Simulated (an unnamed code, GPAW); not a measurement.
# A 6-layer slab of Ir(111): converging a work function

Aim: the settings at which the work function of a 6-layer slab of Ir(111) stops moving.

Main program and level: GPAW 26.7.0 and the unnamed code; unnamed-code plane waves; slab in vacuum with a dipole correction, relaxation; PAW set soft_1, in the first sound run; inputs show where later runs differ.

## (1) The starting structure

The cell holds 6 atoms: 6 Ir. Cell: a = 2.715 Å, b = 2.715 Å, c = 25.085 Å, α = 90.0°, β = 90.0°, γ = 60.0°. Vacuum lies along c.

## (2) Relaxing the atoms

Forces are removed first; all later runs use this geometry. The lowest 3 atoms are held at bulk positions and keep their forces.

The input, input.yaml:

```yaml
crystal:
  lattice:
    - [2.7152900398, 0.0, 0.0]
    - [1.3576450199, 2.3515101531, 0.0]
    - [0.0, 0.0, 25.0851251684]
  atoms:
    - { symbol: Ir, position: [0.3333333333, 0.3333333333, 0.2790498334] }
    - { symbol: Ir, position: [0.6666666667, 0.6666666667, 0.3674299001] }
    - { symbol: Ir, position: [0.0, 0.0, 0.4558099667] }
    - { symbol: Ir, position: [0.3333333333, 0.3333333333, 0.5441900333] }
    - { symbol: Ir, position: [0.6666666667, 0.6666666667, 0.6325700999] }
    - { symbol: Ir, position: [0.0, 0.0, 0.7209501666] }
kpoints:
  mp_grid: { grid: [13, 13, 1] }
hamiltonian:
  xc: pbe
  pseudopotentials: { kind: paw, paw: { folder: soft_1 } }
scf:
  occupations: { method: fermi_dirac, width: 0.1 }
efield:
  axis: 3
  dipole_correction: true
  ramp_width: 0.05
relax:
  f_tol: 0.02
  max_steps: 60
  constraints: [{ sites: [0, 1, 2] }]
output:
  write_potential: true
  write_density: true
  volumetric_format: npy
```

Started as:

```console
> dft run input.yaml --threads 4 --pin off --max-ram 8192MiB --backend cpu --events-out ev --progress --plain --runs-dir out
```

Numbers of over 12 decimals in the logs are rounded to 6 here.

Output:

```text
Engine: dft, x86_64-unknown-linux-gnu
Pseudopotentials: kind: paw
Pseudopotential: Ir, paw, valence charge 17, recommended cutoff 420 eV (normal), soft_1/Ir.paw
Functional definition: PBE
  parameter kappa = 0.804
  parameter beta = 0.066725
  exchange = pbe_x(kappa = kappa, mu = beta*pi^2/3)
  correlation = pbe_c(beta = beta)
Crystal: 6 atoms, lattice volume = 160.169 Å³
Basis set: ecut = 420 eV, 3149 PW (Γ), exchange–correlation on 40×40×360 points (8 copies of the dense FFT grid, shifted against one another)
Bands: 62, of which v1, the nominal top of the filled ones, is band 51 counted from 1 (50 counted from 0)
Symmetry: 6 space group operations
k-points: 21 of 169 (time reversal used)
Non-local potential: Ir, projectors of the file, l = 0: 3, l = 1: 2, l = 2: 2, l = 3: 1
PAW form: soft (Blöchl's): semilocal exchange-correlation on the pseudo side does not see the compensation charge
PAW one-centre angular grid: Ir, 590 points (default); XC on 64 Gauss nodes
Initial density: superposition of atomic densities (neutral atoms: chi_scale 0, normalization atom)
Initial wavefunctions: pseudopotential atomic-orbital guess
Functional: x = pbe(κ = 0.804, μ = 0.219515), c = pbe(β = 0.066725)
iter 1 solved again at ethr=2.35e-3 eV; its pass at ethr=3.10e-3 eV (dr2=2.40e0 eV) is discarded
SCF iter   1: F=—  HF=-71619.858985 eV  |F-HF|=—  |Δ(HF+E_count)|=         —  Δρ=3.65e-2  dr2=2.40e0  ethr=2.35e-3  p=0.000 e·Å  D=1.09e-13 V/Å  ΔV_dip=-0.00 eV  dr2_dipole=4.14e-10  V_vac-E_F(+/−)=6.56/6.56 eV  ⟨swp⟩=1.4  Hψ=7207  notcnv=0
efield: sawtooth ramp at fractional position 0.9750 (placed from the atoms, in the widest stretch of the axis that holds none; the zero of the levels goes with the place), width 0.0500; the density the first Hamiltonian is built on has a dipole p = 0.000 e·Å; the dipole correction subtracts the counter field D = 1.09e-13 V/Å, which shifts the + side's vacuum level by -0.00 eV against the − side's; the planar-averaged density in the ramp window peaks in size at 3.8e-6 e/Å³
preconditioner: auto → LDOS  [metal: Δε(μ)=0.005 eV  Ē_g=6.917 eV  σ=0.100 eV  W_gap=0.01  n_scr=20 (ndim 8)  ℏωp=21.6 eV  f_vac=0.419  D(μ)=6.63/eV (n_scr^D=50)  β→1.0]
SCF iter   2: F=—  HF=-71619.823624 eV  |F-HF|=—  |Δ(HF+E_count)|=   3.54e-2  Δρ=2.83e-2  dr2=2.08e0  ethr=2.35e-3  p=-0.000 e·Å  D=-1.08e-4 V/Å  ΔV_dip=0.00 eV  dr2_dipole=9.12e-5  V_vac-E_F(+/−)=5.40/5.40 eV  ⟨swp⟩=4.8  Hψ=3127  notcnv=0  defer=6
SCF iter   3: F=—  HF=-71619.266086 eV  |F-HF|=—  |Δ(HF+E_count)|=   5.58e-1  Δρ=4.42e-3  dr2=8.45e-2  ethr=2.04e-3  p=0.000 e·Å  D=5.73e-5 V/Å  ΔV_dip=-0.00 eV  dr2_dipole=1.75e-5  V_vac-E_F(+/−)=5.77/5.78 eV  ⟨swp⟩=3.4  Hψ=3017  notcnv=0  defer=19
SCF iter   4: F=—  HF=-71619.258397 eV  |F-HF|=—  |Δ(HF+E_count)|=   7.69e-3  Δρ=2.20e-3  dr2=1.25e-2  ethr=8.28e-5  p=-0.000 e·Å  D=-3.65e-5 V/Å  ΔV_dip=0.00 eV  dr2_dipole=1.38e-7  V_vac-E_F(+/−)=5.58/5.58 eV  ⟨swp⟩=2.3  Hψ=2584  notcnv=0  defer=19
SCF iter   5: F=—  HF=-71619.255813 eV  |F-HF|=—  |Δ(HF+E_count)|=   2.58e-3  Δρ=6.35e-4  dr2=1.05e-3  ethr=1.22e-5  p=0.000 e·Å  D=2.64e-5 V/Å  ΔV_dip=-0.00 eV  dr2_dipole=8.68e-8  V_vac-E_F(+/−)=5.54/5.54 eV  ⟨swp⟩=3.0  Hψ=2503  notcnv=0  defer=19
SCF iter   6: F=—  HF=-71619.255902 eV  |F-HF|=—  |Δ(HF+E_count)|=   8.87e-5  Δρ=2.76e-4  dr2=2.06e-4  ethr=1.03e-6  p=0.000 e·Å  D=2.70e-6 V/Å  ΔV_dip=-0.00 eV  dr2_dipole=1.86e-8  V_vac-E_F(+/−)=5.52/5.52 eV  ⟨swp⟩=2.5  Hψ=2283  notcnv=0  defer=19
SCF iter   7: F=—  HF=-71619.255914 eV  |F-HF|=—  |Δ(HF+E_count)|=   1.19e-5  Δρ=6.61e-5  dr2=1.00e-5  ethr=2.02e-7  p=0.000 e·Å  D=2.66e-6 V/Å  ΔV_dip=-0.00 eV  dr2_dipole=2.28e-8  V_vac-E_F(+/−)=5.50/5.50 eV  ⟨swp⟩=2.7  Hψ=2200  notcnv=0  defer=19
SCF iter   8: F=-71619.255916 eV  HF=-71619.255915 eV  |F-HF|=3.93e-7  |Δ(HF+E_count)|=   1.52e-6  Δρ=3.49e-5  dr2=1.94e-6  ethr=9.80e-9  p=0.000 e·Å  D=1.75e-6 V/Å  ΔV_dip=-0.00 eV  dr2_dipole=6.85e-9  V_vac-E_F(+/−)=5.50/5.50 eV  ⟨swp⟩=14.0  Hψ=12212  notcnv=0
SCF 1 converged in 8 iterations: F = -71619.255916 eV  dr2 = 1.94e-6
  greatest PAW one-centre occupation: 1.000 electrons in one spin orbital (limit 2), on the Ir atom at site 3 (counted from 0), in its partial waves of l = 0
relax step   1: F+E_penalty+E_count = -71619.25591559 eV  Δ(F+E_penalty+E_count) = +0.000e0 eV  max|allowed force component| = 3.474e-1 eV/Å  Δτ_max = 0.0000 Å  (8 SCF iters, dr2 threshold 1.00e-5 eV, accepted)
Initial density: handed on by an earlier stage of this run
Initial wavefunctions: those handed on with the density
iter 1 solved again at ethr=1.48e-4 eV; its pass at ethr=3.10e-3 eV (dr2=1.51e-1 eV) is discarded
SCF iter   1: F=—  HF=-71619.253224 eV  |F-HF|=—  |Δ(HF+E_count)|=         —  Δρ=8.32e-3  dr2=1.50e-1  ethr=1.48e-4  p=0.000 e·Å  D=1.99e-6 V/Å  ΔV_dip=-0.00 eV  dr2_dipole=8.59e-2  V_vac-E_F(+/−)=5.50/5.50 eV  ⟨swp⟩=2.0  Hψ=5261  notcnv=0  defer=8
efield: sawtooth ramp at fractional position 0.9750 (handed on by an earlier solve), width 0.0500; the density the first Hamiltonian is built on has a dipole p = 0.000 e·Å; the dipole correction subtracts the counter field D = 1.99e-6 V/Å, which shifts the + side's vacuum level by -0.00 eV against the − side's; the planar-averaged density in the ramp window peaks in size at 3.7e-6 e/Å³
preconditioner: auto → LDOS  [metal: Δε(μ)=0.025 eV  Ē_g=6.696 eV  σ=0.100 eV  W_gap=0.06  n_scr=20 (ndim 8)  ℏωp=21.6 eV  f_vac=0.418  D(μ)=6.96/eV (n_scr^D=64)  β→1.0]
SCF iter   2: F=—  HF=-71619.252736 eV  |F-HF|=—  |Δ(HF+E_count)|=   4.89e-4  Δρ=1.97e-3  dr2=1.98e-2  ethr=1.47e-4  p=-0.000 e·Å  D=-5.61e-4 V/Å  ΔV_dip=0.01 eV  dr2_dipole=3.79e-3  V_vac-E_F(+/−)=5.49/5.48 eV  ⟨swp⟩=2.5  Hψ=2067  notcnv=0  defer=8
SCF iter   3: F=—  HF=-71619.254725 eV  |F-HF|=—  |Δ(HF+E_count)|=   1.99e-3  Δρ=2.09e-3  dr2=2.35e-2  ethr=1.94e-5  p=-0.000 e·Å  D=-4.18e-4 V/Å  ΔV_dip=0.01 eV  dr2_dipole=2.66e-3  V_vac-E_F(+/−)=5.49/5.48 eV  ⟨swp⟩=3.0  Hψ=2815  notcnv=0  defer=8
SCF iter   4: F=—  HF=-71619.249933 eV  |F-HF|=—  |Δ(HF+E_count)|=   4.79e-3  Δρ=8.06e-4  dr2=3.23e-3  ethr=1.94e-5  p=-0.000 e·Å  D=-2.84e-4 V/Å  ΔV_dip=0.01 eV  dr2_dipole=9.75e-4  V_vac-E_F(+/−)=5.49/5.48 eV  ⟨swp⟩=2.0  Hψ=1874  notcnv=0  defer=8
SCF iter   5: F=—  HF=-71619.249386 eV  |F-HF|=—  |Δ(HF+E_count)|=   5.47e-4  Δρ=2.09e-4  dr2=2.07e-4  ethr=3.16e-6  p=-0.000 e·Å  D=-1.56e-4 V/Å  ΔV_dip=0.00 eV  dr2_dipole=4.57e-5  V_vac-E_F(+/−)=5.49/5.48 eV  ⟨swp⟩=2.0  Hψ=1889  notcnv=0  defer=10
SCF iter   6: F=—  HF=-71619.249346 eV  |F-HF|=—  |Δ(HF+E_count)|=   3.94e-5  Δρ=5.68e-5  dr2=1.53e-5  ethr=2.02e-7  p=-0.000 e·Å  D=-4.92e-5 V/Å  ΔV_dip=0.00 eV  dr2_dipole=1.15e-6  V_vac-E_F(+/−)=5.48/5.48 eV  ⟨swp⟩=2.3  Hψ=2212  notcnv=0  defer=10
SCF iter   7: F=-71619.249345 eV  HF=-71619.249345 eV  |F-HF|=2.55e-8  |Δ(HF+E_count)|=   1.56e-6  Δρ=1.29e-5  dr2=2.19e-7  ethr=7.39e-9  p=-0.000 e·Å  D=-2.82e-5 V/Å  ΔV_dip=0.00 eV  dr2_dipole=1.48e-10  V_vac-E_F(+/−)=5.48/5.48 eV  ⟨swp⟩=14.1  Hψ=12649  notcnv=0
SCF 2 converged in 7 iterations: F = -71619.249345 eV  dr2 = 2.19e-7
  Residual-converged pass: ⟨swp⟩=1.0  Hψ=1386  notcnv=0  max |occ|·‖R‖ = 7.0e-9 eV (tolerance 1.0e-8 eV)  dr2=2.19e-7  dr2_onsite=7.11e-9  max |Δocc| = 2.8e-11
  greatest PAW one-centre occupation: 1.000 electrons in one spin orbital (limit 2), on the Ir atom at site 1 (counted from 0), in its partial waves of l = 0
relax step   2: F+E_penalty+E_count = -71619.24934481 eV  Δ(F+E_penalty+E_count) = +6.571e-3 eV  max|allowed force component| = 4.400e-1 eV/Å  Δτ_max = 0.1390 Å  (7 SCF iters, dr2 threshold 7.54e-6 eV, rejected (line search))
SCF iter   1: F=—  HF=-71619.270552 eV  |F-HF|=—  |Δ(HF+E_count)|=         —  Δρ=5.13e-3  dr2=9.76e-2  ethr=5.41e-4  p=-0.000 e·Å  D=-2.84e-5 V/Å  ΔV_dip=0.00 eV  dr2_dipole=7.00e-2  V_vac-E_F(+/−)=5.48/5.48 eV  ⟨swp⟩=5.0  Hψ=3254  notcnv=0  defer=17
efield: sawtooth ramp at fractional position 0.9750 (handed on by an earlier solve), width 0.0500; the density the first Hamiltonian is built on has a dipole p = -0.000 e·Å; the dipole correction subtracts the counter field D = -2.84e-5 V/Å, which shifts the + side's vacuum level by +0.00 eV against the − side's; the planar-averaged density in the ramp window peaks in size at 4.5e-6 e/Å³
preconditioner: auto → LDOS  [metal: Δε(μ)=0.056 eV  Ē_g=6.735 eV  σ=0.100 eV  W_gap=0.14  n_scr=20 (ndim 8)  ℏωp=21.6 eV  f_vac=0.421  D(μ)=7.08/eV (n_scr^D=64)  β→1.0]
SCF iter   2: F=—  HF=-71619.269229 eV  |F-HF|=—  |Δ(HF+E_count)|=   1.32e-3  Δρ=1.05e-3  dr2=5.97e-3  ethr=9.57e-5  p=0.001 e·Å  D=9.75e-4 V/Å  ΔV_dip=-0.02 eV  dr2_dipole=8.64e-4  V_vac-E_F(+/−)=5.47/5.49 eV  ⟨swp⟩=1.9  Hψ=1883  notcnv=0  defer=17
SCF iter   3: F=—  HF=-71619.269698 eV  |F-HF|=—  |Δ(HF+E_count)|=   4.69e-4  Δρ=1.07e-3  dr2=6.10e-3  ethr=5.85e-6  p=0.000 e·Å  D=4.16e-4 V/Å  ΔV_dip=-0.01 eV  dr2_dipole=4.23e-4  V_vac-E_F(+/−)=5.48/5.49 eV  ⟨swp⟩=3.0  Hψ=2727  notcnv=0  defer=17
SCF iter   4: F=—  HF=-71619.268345 eV  |F-HF|=—  |Δ(HF+E_count)|=   1.35e-3  Δρ=3.64e-4  dr2=6.53e-4  ethr=5.85e-6  p=0.000 e·Å  D=3.11e-4 V/Å  ΔV_dip=-0.01 eV  dr2_dipole=1.82e-4  V_vac-E_F(+/−)=5.48/5.49 eV  ⟨swp⟩=2.0  Hψ=1850  notcnv=0  defer=17
SCF iter   5: F=—  HF=-71619.268234 eV  |F-HF|=—  |Δ(HF+E_count)|=   1.11e-4  Δρ=8.39e-5  dr2=3.37e-5  ethr=6.40e-7  p=0.000 e·Å  D=2.16e-4 V/Å  ΔV_dip=-0.01 eV  dr2_dipole=6.70e-6  V_vac-E_F(+/−)=5.48/5.49 eV  ⟨swp⟩=2.0  Hψ=1960  notcnv=0  defer=17
SCF iter   6: F=—  HF=-71619.268224 eV  |F-HF|=—  |Δ(HF+E_count)|=   9.83e-6  Δρ=2.51e-5  dr2=2.75e-6  ethr=3.31e-8  p=0.000 e·Å  D=1.40e-4 V/Å  ΔV_dip=-0.00 eV  dr2_dipole=1.11e-7  V_vac-E_F(+/−)=5.49/5.49 eV  ⟨swp⟩=2.3  Hψ=2276  notcnv=0  defer=17
SCF iter   7: F=—  HF=-71619.268224 eV  |F-HF|=—  |Δ(HF+E_count)|=   3.20e-7  Δρ=6.85e-6  dr2=1.21e-7  ethr=2.69e-9  p=0.000 e·Å  D=1.11e-4 V/Å  ΔV_dip=-0.00 eV  dr2_dipole=8.53e-11  V_vac-E_F(+/−)=5.49/5.49 eV  ⟨swp⟩=3.0  Hψ=2454  notcnv=0  defer=17
SCF iter   8: F=-71619.268224 eV  HF=-71619.268224 eV  |F-HF|=1.89e-10  |Δ(HF+E_count)|=   1.59e-8  Δρ=2.14e-6  dr2=1.53e-8  ethr=9.80e-11  p=0.000 e·Å  D=9.29e-5 V/Å  ΔV_dip=-0.00 eV  dr2_dipole=1.57e-9  V_vac-E_F(+/−)=5.49/5.49 eV  ⟨swp⟩=12.0  Hψ=10696  notcnv=0
SCF 3 converged in 8 iterations: F = -71619.268224 eV  dr2 = 1.53e-8
  greatest PAW one-centre occupation: 1.000 electrons in one spin orbital (limit 2), on the Ir atom at site 2 (counted from 0), in its partial waves of l = 0
relax step   3: F+E_penalty+E_count = -71619.26822366 eV  Δ(F+E_penalty+E_count) = -1.231e-2 eV  max|allowed force component| = 1.363e-2 eV/Å  Δτ_max = 0.0556 Å  (8 SCF iters, accepted)
NSCF: frozen V_eff on 21 k-points
the band table was solved once a step of the walk had ended and its energy, with any forces and stress, was formed, with the checks that follow a solve (6891 applications of the Hamiltonian). They found nothing against the state; the energy, forces and stress were not computed again (output.eigenvalues in the input reference)
WARN: The output density's exchange-correlation potential varies sharply where the density is thin. Do not read a vacuum level from v_tot or v_xc, or from such a field of the output density. On a cell that repeats whose density bears no net charge and no dipole along the vacuum's axis use v_es (v_loc + v_h of the components); under efield.dipole_correction with no amplitude use v_es + v_field, which holds any externa [...]
SCF converged after 8 iterations
Free energy (F): -71619.268224 eV
Harris-Foulkes:  -71619.268224 eV  (|F-HF|=1.89e-10)
Internal energy: -71619.037819 eV  (E = F + TS)
E sigma→0 (E₀):  -71619.153022 eV
Entropy (-TS):   -0.230404 eV (-38.401 meV/atom)
Fermi energy:    11.062120 eV
Dipole field:    D = 0.000153 V/Å  (p = 0.000135 e·Å, saw-weighted, corrected)
Work function:   Φ+ = 5.4863 eV   Φ− = 5.4901 eV
Levels:          The Fermi level and band energies are counted from a zero that moves with the ramp; work functions are not
--- Per-component energies (eV) ---
  E_band       = -1974.709573
  E_kinetic    = 3235.258821
  E_local      = -143882.663446  (includes V_loc(G=0)·N_el)
  E_nonlocal   = 1139.795312
  E_hartree    = 70376.234885
  E_xc         = -1378.826265
  E_vxc        = -1536.505482  (∫ρ·V_xc dr)
  E_paw        = -55590.857009  (= ΣΔE_a)
  E_vpaw       = -1683.069715  (= ΣTr[D̂ρ^β])
  E_aug_tail   = 0.002081  (compensation charges beyond the density's cutoff)
  E_efield     = 0.000000  (sawtooth field / dipole correction)
  E_vefield    = -0.000345  (∫n·V_field dr)
  E_ewald      = 54482.017800
  E_smearing   = -0.230404  (= −TS)
  E_closure    = 0.000000  (closes the sum)
  Σ components = -71619.268224   (vs F -71619.268224, Δ=0.00e0)
--- Forces (eV/Å), atoms counted from 1 ---
  atom   1  Ir     0.00000000    -0.00000000     0.15553505
  atom   2  Ir    -0.00000000    -0.00000000    -0.28341204
  atom   3  Ir     0.00000000     0.00000000     0.10203731
  atom   4  Ir    -0.00000000    -0.00000000     0.01362633
  atom   5  Ir    -0.00000000     0.00000000     0.00615228
  atom   6  Ir    -0.00000000     0.00000000     0.00602200
  max |Σ_I F_I| component: 3.91e-5 eV/Å
--- Band table (eV; the first three rows and the last of 21) ---
  k-point 0: bands = [... 47 lower, 9.8452, 9.8452, 9.8850, 9.8850, 10.2271, 10.2271, 10.6935, 10.8440, ... 7 higher]
  k-point 1: bands = [... 47 lower, 9.5129, 9.5648, 9.8447, 9.9388, 10.0731, 10.1445, 10.2738, 10.5384, ... 7 higher]
  k-point 2: bands = [... 47 lower, 8.9803, 9.2003, 9.3723, 9.5417, 9.8764, 10.0474, 10.3315, 10.8724, ... 7 higher]
  k-point 20: bands = [... 47 lower, 9.8323, 10.8310, 11.0924, 11.4391, 11.5586, 11.5800, 11.8278, 15.7008, ... 7 higher]
--- Relaxed structure (3 steps of the walk, 2 accepted, 0 SCFs on fresh bases) ---
  F+E_penalty+E_count = -71619.26822366 eV   max|allowed force component| = 1.363e-2 eV/Å
  atoms:
    - { symbol: Ir, position: [0.333333, 0.333333, 0.279050] }
    - { symbol: Ir, position: [0.666667, 0.666667, 0.3674299001] }
    - { symbol: Ir, position: [0.0, 0.0, 0.455810] }
    - { symbol: Ir, position: [0.333333, 0.333333, 0.545797] }
    - { symbol: Ir, position: [0.666667, 0.666667, 0.634787] }
    - { symbol: Ir, position: [1.756286874210924e-18, 0, 0.722433] }
```

Run time: 9.5 s. Hardware: 4 threads of AMD EPYC 9R14 (Zen 4), shared host; peak memory 0.7 GiB.

Relaxation path:

```
step  energy less that of the first step (eV)  largest force component (eV/Å)
   1                                   0.0000                          0.3474
   2                                   0.0066                          0.4400
   3                                  -0.0123                          0.0136
```

Relaxation step 2 was tried and not accepted.

Forces are held to the 6 operations that the run works with; a distortion that breaks them can't arise in this run.

The atoms that moved most (Å):

```
atom     dx     dy     dz  length
 Ir5  0.000  0.000  0.056   0.056
 Ir4  0.000  0.000  0.040   0.040
 Ir6  0.000  0.000  0.037   0.037
```

Final coordinates:

```cif
data_structure
_symmetry_space_group_name_H-M 'P 1'
_symmetry_Int_Tables_number 1
_cell_length_a 2.7153
_cell_length_b 2.7153
_cell_length_c 25.0851
_cell_angle_alpha 90.000
_cell_angle_beta 90.000
_cell_angle_gamma 60.000
_cell_volume 160.17
loop_
_atom_site_label
_atom_site_type_symbol
_atom_site_fract_x
_atom_site_fract_y
_atom_site_fract_z
_atom_site_occupancy
Ir1 Ir 0.33333 0.33333 0.27905 1
Ir2 Ir 0.66667 0.66667 0.36743 1
Ir3 Ir 0.00000 0.00000 0.45581 1
Ir4 Ir 0.33333 0.33333 0.54580 1
Ir5 Ir 0.66667 0.66667 0.63479 1
Ir6 Ir 0.00000 0.00000 0.72243 1
```

Numbers from this step:

```yaml
free_energy: -71619.2682 eV
smearing_term_ts: 0.2304 eV
symmetry_operations: 6
upper_work_function: 5.486 eV
lower_work_function: 5.490 eV
dipole_along_the_normal: 1.35e-4 e·Å
dipole_field: 1.53e-4 V/Å
vacuum_level_above: 16.55 eV
vacuum_level_below: 16.55 eV
```

The electrostatic potential energy of an electron (with the applied field's), less the Fermi level, planar mean oscillates, so the rows of the table below give means over windows of 2.23 Å about each position, cut where the curve ends. Its maxima inside the range that stand out by 2 % of the span (Å: eV): 8.1: -1.78, 10.3: -2.05, 12.5: -1.65, 14.8: -1.92, 17.0: -2.02. Its minima: 7.0: -25.2, 9.2: -25.8, 11.4: -25.7, 13.7: -25.7, 15.9: -25.7, 18.1: -25.3.

Electrostatic potential energy of an electron (with the applied field's), less the Fermi level, planar mean against z; means over each step:

```
z (Å)  electrostatic potential energy of an electron (with the applied field's), less the Fermi level, planar mean (eV)
 1.11                                                                                                              5.49
 3.34                                                                                                              5.48
 5.57                                                                                                            -0.185
 7.80                                                                                                             -13.7
10.03                                                                                                             -14.1
12.26                                                                                                             -13.6
14.49                                                                                                             -13.9
16.72                                                                                                             -14.1
18.95                                                                                                             -7.94
21.18                                                                                                              5.42
23.41                                                                                                              5.49
```

Valence density, planar mean against z:

```
z (Å)  valence density, planar mean (e/Å³)
  3.0                               6.1e-5
  3.5                               2.3e-4
  4.0                               9.3e-4
  4.5                              0.00370
  5.0                               0.0146
  5.5                               0.0586
  6.0                                0.243
  6.5                                 1.24
  7.0                                 2.21
  7.5                                 1.25
  8.0                                0.411
  8.5                                0.679
  9.0                                 2.00
  9.5                                 1.87
 10.0                                0.587
 10.5                                0.438
 11.0                                 1.46
 11.5                                 2.19
 12.0                                 1.06
 12.5                                0.371
 13.0                                0.744
 13.5                                 2.06
 14.0                                 1.80
 14.5                                0.538
 15.0                                0.438
 15.5                                 1.48
 16.0                                 2.20
 16.5                                 1.03
 17.0                                0.394
 17.5                                0.924
 18.0                                 2.15
 18.5                                 1.61
 19.0                                0.367
 19.5                               0.0814
 20.0                               0.0207
 20.5                              0.00514
 21.0                              0.00132
 21.5                               3.4e-4
 22.0                               8.3e-5
```

The relaxation lowered the energy of the cell by 0.0123 eV.

[end of part 1 of 3]

[Logs are printed without paths, hosts, clocks, repeated set-up lines and the standing remarks that a program may print on its own settings, such as how far it seeks lower states.]

[Hosts, paths, dates, database ids (printed as entryN), source tags and the programs' standing remarks are cut or masked in the printed files.]
